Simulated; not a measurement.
# Calculated records

Zn(0001) + 1 layer Cu(111) / 5.0 Å vacuum / Zn(0001) under bias. The cell holds 21 atoms: 20 Zn and 1 Cu. Cell: a = 2.665 Å, b = 2.665 Å, c = 65.717 Å, α = 90.0°, β = 90.0°, γ = 120.0°. It derives from Zn and Cu. Regions: left lead, 11 atoms (10 Zn and 1 Cu); right lead, 10 atoms (10 Zn). Vacuum lies along c. The calculation used plane-wave DFT, PBE, PAW files; density and current solved under bias between two reservoirs (Landauer), atoms on ideal sites; PAW set soft_1 (and 1 further level or step), with cutoff 420 eV, 8×8×1 k-mesh, Fermi-Dirac occupations, smearing width 0.1 eV, lead face Zn(0001), overlayer Cu(111), overlayer layers 1, gap 5 A, plane to plane, PAW set soft 1 in one of its runs. The conductance at 0 V is 4.3e13 S/m². The current density at -1 V is -4.02e13 A/m², the current density at -0.5 V is -2.10e13 A/m² and the current density at 0.5 V is 2.11e13 A/m². The current density at 1 V is 4.13e13 A/m² and the voltage drop at 1 V is 0.980 V. It took 1 run, 10 min in all on 4 threads of Arm Neoverse V1, shared host (the runs of this entry). The junction passes 4.1e13 A/m² at 1 V and has a conductance of 4.3e13 S/m² at 0 V. With 0.034 G0 per surface cell the junction is in the tunnelling regime. The program's warnings: xc potential rough in thin density. On every other k-point the current differs by up to 2.5 % (at -1 V), a sign, though no proof, that the mesh serves.

[Hosts, paths, dates, database ids (printed as entryN), source tags and the programs' standing remarks are cut or masked in the printed files.]
